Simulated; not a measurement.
# Al2Se3 (alpha (ferroelectric) quintuple layer): the gap up the ladder of methods, part 2 of 2

Aim: the gap of Al2Se3 (alpha (ferroelectric) quintuple layer) at several levels of theory on one structure, with the time that each takes.

Density functionals, hybrids and G0W0, plane waves, PAW. Known limits of the many-body steps: finite bands, screening cutoff and k mesh; no spin-orbit coupling in G0W0; screening cutoff under 40 eV in some runs; crude mesh.

So far. Step 5 (PBE0 on the 6×6×1 mesh): Over mesh and listed points the gap is 3.075 eV, from k = (0.100, 0.000, 0.000) to k = (0.500, 0.000, 0.000). The least direct gap found is 3.271 eV, at k = Γ. On the 6×6×1 mesh alone the same run gives 3.095 eV, so that mesh misses an edge of PBE0: 3.095 − 3.075 = +0.020 eV. PBE0 against HSE06: 3.075 − 2.399 = +0.676 eV, with the same mesh, files and cutoff, and both edges at the same k points. The program's warnings for this run: metallic iterate.

In doubt: masses and optical values from hybrid runs of this build are listed as unsure (step 7), which bears on the screening that GW takes from such a start.

## 7. G0W0@HSE06, 6×6×1 mesh, 245 empty bands, screening to 39 eV, PAW set soft_1 files

This step: G0W0 on HSE06, plane waves, PAW; PAW set soft_1.

The input, input.yaml:

```yaml
crystal:
  lattice:
    - [3.7897032775, 0.0, 0.0]
    - [-1.8948516388, 3.2819793111, 0.0]
    - [0.0, 0.0, 35.7]
  atoms:
    - { symbol: Se, position: [0.0, 0.0, 0.587686756] }
    - { symbol: Al, position: [0.3333333333, 0.6666666667, 0.5559933346] }
    - { symbol: Se, position: [0.3333333333, 0.6666666667, 0.490792555] }
    - { symbol: Al, position: [0.6666666667, 0.3333333333, 0.4464901811] }
    - { symbol: Se, position: [0.0, 0.0, 0.412313244] }
  periodic: [true, true, false]
kpoints:
  mp_grid: { grid: [6, 6, 1] }
hamiltonian:
  xc: hse06
  pseudopotentials: { kind: paw, paw: { folder: soft_1 } }
scf:
  occupations: { method: fixed }
gw:
  n_empty_bands: 245
  ecut_chi: 39.0
  qp_bands: [v2, c2]
  qp_kpoints: band_edges
  screening: { model: contour_deformation }
```

The run is started by

```
$ dft run input.yaml --threads 4 --pin off --max-ram 17510MiB --backend cpu --events-out ev --progress --plain --runs-dir out
```

Numbers of over 12 decimals in the logs are rounded to 6 here.

The log of the run:

```text
[...]
Crystal: 5 atoms, lattice volume = 444.027 Å³
Basis set: ecut = 420 eV, 8687 PW (Γ)
Bands: 33, of which v1, the nominal top of the filled ones, is band 27 counted from 1 (26 counted from 0)
Symmetry: 6 space group operations
[...]
k-points: 7 of 36 (time reversal used)
[...]
1    28     -2.7032    -7.7813    -3.1239   -11.6854  0.8133    -1.9149    -1.9231  root
     1    29     -1.8599    -7.2183    -3.1921   -11.1305  0.8090    -1.1322    -1.1397  root
[...]
6    26     -8.1954   -16.7682     2.0962   -14.5303  0.7766    -8.3374    -8.3370  root
     6    27     -6.5500   -16.8728     1.9697   -14.7680  0.7866    -6.6855    -6.6851  root
     6    28     -3.1922    -6.2116    -3.0817    -9.8910  0.8121    -2.5902    -2.5945  root
     6    29     -2.0627    -7.8199    -3.1851   -11.8164  0.8069    -1.2418    -1.2513  root
[key lines of the parts left out:]
Free energy (F): -17491.975813 eV
Fermi energy:    -6.195309 eV
```

The job ended after 8.1 min (4 threads of Arm Neoverse V1, shared host; peak memory 6.5 GiB).

This step gave:

```yaml
bands_summed: 272
plane_waves_in_the_screening_matrix: 211
g0w0_gap_over_the_corrected_points: 3.111 eV
k_of_the_valence_top: 0, 0.1667, 0
k_of_the_conduction_bottom: 0, -0.5, 0
starting_gap_on_the_mesh: 2.417 eV
z_at_the_valence_top: 0.7971
z_at_the_conduction_bottom: 0.8156
least_direct_g0w0_gap_over_the_corrected_points: 3.453 eV
```

Over 6 of 7 irreducible mesh points the G0W0 gap is 3.111 eV, from k = (0.000, 0.167, 0.000) to k = (0.000, -0.500, 0.000). The HSE06 gap of this run on the mesh is 2.417 eV. The two states that bound the G0W0 gap lie that far apart at the start, so the correction of the gap is 3.111 − 2.417 = +0.694 eV. G0W0@HSE06 against G0W0@PBE with 272 bands (a further run, in the table below): 3.111 − 2.800 = +0.311 eV, with the same mesh, files and cutoffs, and both edges at the same k points. The program's warnings for this run: metallic iterate.

## 8. The ladder

Each gap is the least one over the points named; times are wall times on shared hosts, not benchmarks. A G0W0 time includes the run's own self-consistent start. Runs with listed points see these and the mesh alone, so an edge that moves elsewhere is missed. Rows marked * are further runs, not shown as steps, whose inputs differ from the G0W0 step on the same start in the columns given; solver thresholds can differ too. Symmetry makes (0.500, 0.000, 0.000) and (0.000, -0.500, 0.000) one point.

| level | mesh | files, cutoff | bands summed, screening | points | gap (eV) | valence top | conduction bottom | least direct gap (eV) | time |
| --- | --- | --- | --- | --- | --- | --- | --- | --- | --- |
| PBE | 6×6×1 | soft_1 PAW, 420 eV | - | mesh and path | 1.690 | (0.100, 0.000, 0.000) | (0.500, 0.000, 0.000) | 1.806 | 8.6 s |
| PBE+SOC | 9×9×1 | soft_1 PAW, 420 eV | - | mesh and path | 1.639 | Γ | (0.500, 0.000, 0.000) | 1.685 | 87 s |
| HSE06 | 6×6×1 | soft_1 PAW, 420 eV | - | mesh and listed points | 2.399 | (0.100, 0.000, 0.000) | (0.500, 0.000, 0.000) | 2.610 | 2.6 min |
| PBE0 | 6×6×1 | soft_1 PAW, 420 eV | - | mesh and listed points | 3.075 | (0.100, 0.000, 0.000) | (0.500, 0.000, 0.000) | 3.271 | 2.4 min |
| G0W0@PBE* | 6×6×1 | soft_1 PAW, 420 eV | 113, 19.5 eV | 6 of 7 irreducible mesh points | 2.797 | (0.000, 0.167, 0.000) | (0.000, -0.500, 0.000) | 3.106 | 38 s |
| G0W0@PBE* | 6×6×1 | soft_1 PAW, 420 eV | 272, 39 eV | 6 of 7 irreducible mesh points | 2.800 | (0.000, 0.167, 0.000) | (0.000, -0.500, 0.000) | 3.098 | 2 min |
| G0W0@PBE | 6×6×1 | soft_1 PAW, 420 eV | 555, 65 eV | 6 of 7 irreducible mesh points | 2.928 | (0.000, 0.167, 0.000) | (0.000, -0.500, 0.000) | 3.226 | 9.8 min |
| G0W0@PBE* | 9×9×1 | soft_1 PAW, 420 eV | 272, 39 eV | all 12 irreducible mesh points | 2.849 | (0.000, 0.111, 0.000) | (0.000, 0.444, 0.000) | 3.123 | 7 min |
| G0W0@PBE* | 3×3×1 | soft_1 PAW, 420 eV | 272, 39 eV | all 3 irreducible mesh points | 2.774 | Γ | Γ | 2.774 | 32 s |
| G0W0@HSE06 | 6×6×1 | soft_1 PAW, 420 eV | 272, 39 eV | 6 of 7 irreducible mesh points | 3.111 | (0.000, 0.167, 0.000) | (0.000, -0.500, 0.000) | 3.453 | 8.1 min |

## 9. What came out

| Property | Result |
| --- | --- |
| PBE, over mesh and path | 1.690 eV |
| PBE+SOC, over mesh and path | 1.639 eV |
| HSE06, over mesh and listed points | 2.399 eV |
| PBE0, over mesh and listed points | 3.075 eV |
| G0W0@PBE (555 bands, 6×6×1), over 6 of 7 irreducible mesh points | 2.928 eV |
| G0W0@HSE06, over 6 of 7 irreducible mesh points | 3.111 eV |
| known limits | finite bands, screening cutoff and k mesh; no spin-orbit coupling in G0W0; screening cutoff under 40 eV in some runs; crude mesh |

The rows run from 1.639 eV (PBE+SOC) to 3.111 eV (G0W0@HSE06). They differ in mesh, bands and screening cutoff of G0W0 and the points over which the gap was sought as well as in level, so only pairs that share these are like for like. HSE06 against PBE: 2.399 − 1.690 = +0.709 eV, with the same mesh, files and cutoff, and both edges at the same k points. PBE0 against HSE06: 3.075 − 2.399 = +0.676 eV, with the same mesh, files and cutoff, and both edges at the same k points. G0W0@HSE06 against G0W0@PBE with 272 bands: 3.111 − 2.800 = +0.311 eV, with the same mesh, files and cutoffs, and both edges at the same k points. G0W0@PBE (555 bands, 6×6×1) moves the gap of its own start on the mesh by 2.928 − 1.702 = +1.226 eV, between the same two levels. Over mesh and path, PBE puts the valence top at k = (0.100, 0.000, 0.000), where no G0W0 correction was computed. The G0W0 gap over the whole zone is therefore not known from this run; at its settings it can only be equal to or under the 2.928 eV found, and no correction is carried over from another point. For the start itself the gap is 1.690 eV over mesh and path and 1.702 eV on the mesh of the G0W0 run. G0W0@HSE06 moves the gap of its own start on the mesh by 3.111 − 2.417 = +0.694 eV, between the same two levels. Over mesh and listed points, HSE06 puts the valence top at k = (0.100, 0.000, 0.000), where no G0W0 correction was computed. The G0W0 gap over the whole zone is therefore not known from this run; at its settings it can only be equal to or under the 3.111 eV found, and no correction is carried over from another point. For the start itself the gap is 2.399 eV over mesh and listed points and 2.417 eV on the mesh of the G0W0 run. What spin-orbit coupling does to the G0W0 levels was not computed, so no sum with the G0W0 gap is formed. For G0W0@PBE: from 113 bands and 19.5 eV to 555 bands and 65 eV the gap moves by 2.928 − 2.797 = +0.131 eV (rung by rung 2.797, 2.800, 2.928 eV); bands and screening cutoff rise together, so their parts are not told apart. A line in one over the bands through the two highest rungs gives 2.928 + (2.928 − 2.800) × 272 / (555 − 272) = 3.051 eV, and through the pair below 2.800 + (2.800 − 2.797) × 113 / (272 − 113) = 2.802 eV. The two differ by 0.249 eV, not under the 0.030 eV asked, so the law does not hold well over these rungs and the limit is not known. The other G0W0 rows are shown at one basis each (272 bands), so their distance from the limit is not known here. With the 9×9×1 mesh in place of the 6×6×1 mesh and all else as in the G0W0@PBE row with 272 bands, the gap differs by 2.849 − 2.800 = +0.049 eV, and that of the start by 1.722 − 1.702 = +0.020 eV; an edge lies at another k point, so this need not be the shift of one pair of states. With the 3×3×1 mesh in place of the 6×6×1 mesh and all else as in the G0W0@PBE row with 272 bands, the gap differs by 2.774 − 2.800 = −0.026 eV, and that of the start by 1.794 − 1.702 = +0.092 eV; an edge lies at another k point, so this need not be the shift of one pair of states. For G0W0@HSE06: the program's warnings for this run: metallic iterate. The G0W0 runs are scalar-relativistic. G0W0 is shown with one set of atomic data (soft_1 PAW), so the error from the files is not known here. A screening cutoff under 40 eV is crude: G0W0@HSE06 with 272 bands at 39 eV, G0W0@PBE with 113 bands at 19.5 eV and G0W0@PBE with 272 bands at 39 eV. The 3×3×1 mesh is crude for this cell: the images of its supercell lie only 11 Å apart. Failed or unusable runs of this series, left out of the table: G0W0@PBE (6×6×1 mesh, soft_1 PAW files, 420 eV, 970 empty bands) reached its time limit after 25 min.

[Paths, hosts, dates, memory and timing lines, banners, echoed tables and standing remarks are left out of the program output.]

[Logs are printed without paths, hosts, clocks, repeated set-up lines and the standing remarks that a program may print on its own settings, such as how far it seeks lower states.]

[Runs of the session that timed out or met a known fault of the program may be left out.]

[Cells called generated may have been cut or substituted from an entry of the Crystallography Open Database or the Materials Project.]

[Hosts, paths, dates, database ids (printed as entryN), source tags and the programs' standing remarks are cut or masked in the printed files.]
